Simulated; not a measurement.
# Nb(110): dipole of the cell against applied field, fitted and tested on a withheld row

System: Nb(110), 7 Nb in the cell. Cell as run: a = 2.858, b = 2.858, c = 32.001 Å, angles 90.0, 90.0, 70.5°, 7 atoms. From the study “How Nb(110) screens a field”.

Method: plane-wave DFT, LDA, built-in PAW; screening of a field by a metal slab. The program's warnings: vacuum below Fermi and xc potential rough in thin density. The atoms are held at bulk positions with the tabulated experimental lattice constant.

Results; the value marked ? is withheld:

| applied field (V/Å) | dipole of the cell (e·Å) |
| --- | --- |
| -0.2 | -0.1555 |
| -0.1 | -0.0778 |
| -0.05 | ? |
| 0 | 0.0000 |
| 0.05 | 0.0389 |
| 0.1 | 0.0778 |
| 0.2 | 0.1555 |
| 0.4 | 0.3112 |

What dipole of the cell should the row at applied field = -0.05 V/Å hold? Fit a suitable law to the other rows.

**Law.** In a weak field the induced dipole is proportional to the field, so the points should lie on a straight line whose intercept is the permanent dipole. In symbols, p = c0 + c1 F, with dipole of the cell in e·Å.

**Fit.** Least squares on 7 rows: the means are 0.0642857 for F and 0.0500143 for the value; the sums about the means are Sxx = 0.233571 and Sxy = 0.181679. So c1 = Sxy/Sxx = 0.777829 and c0 = 0.0500143 − c1 × 0.0642857 = 1.1009e-5.

| applied field (V/Å) | computed | fit | computed − fit |
| --- | --- | --- | --- |
| -0.2 | -0.1555 | -0.15555 | 0.00005 |
| -0.1 | -0.0778 | -0.07777 | -0.00003 |
| 0 | 0.0000 | 0.00001 | -0.00001 |
| 0.05 | 0.0389 | 0.03890 | 0.00000 |
| 0.1 | 0.0778 | 0.07779 | 0.00001 |
| 0.2 | 0.1555 | 0.15558 | -0.00008 |
| 0.4 | 0.3112 | 0.31114 | 0.00006 |

The slope, 0.778 e Å²/V, is the response of the cell; times 14.40 eV Å it is a polarisability volume α of 11.2 Å³. Over the cell's area of 7.7 Å², 4πα/A = 18.3 Å, which in a slab model is d (1 − 1/ε).

**Prediction.** At applied field = -0.05 V/Å the law predicts -0.03888 e·Å. The computed value is -0.0389 e·Å, within one unit of its last digit of the prediction. The row lies between fitted rows, so this is an interpolation. The miss is of the size of the rounding of the printed values.

Measured cost of this study's runs, whether or not they are used above (SCF, LDA, Nb, 7 atoms, k-mesh 18×18×1, cutoff 420 eV): 8 runs, 69 s to 1.8 min each, on 2 threads of Arm Neoverse V2, shared host.

[Hosts, paths, dates, database ids (printed as entryN), source tags and the programs' standing remarks are cut or masked in the printed files.]

[Maps of the electrostatic potential energy from the program leave out the sawtooth potential of an applied field or a dipole correction, so their vacuum need not be flat; planar profiles and work functions include it.]
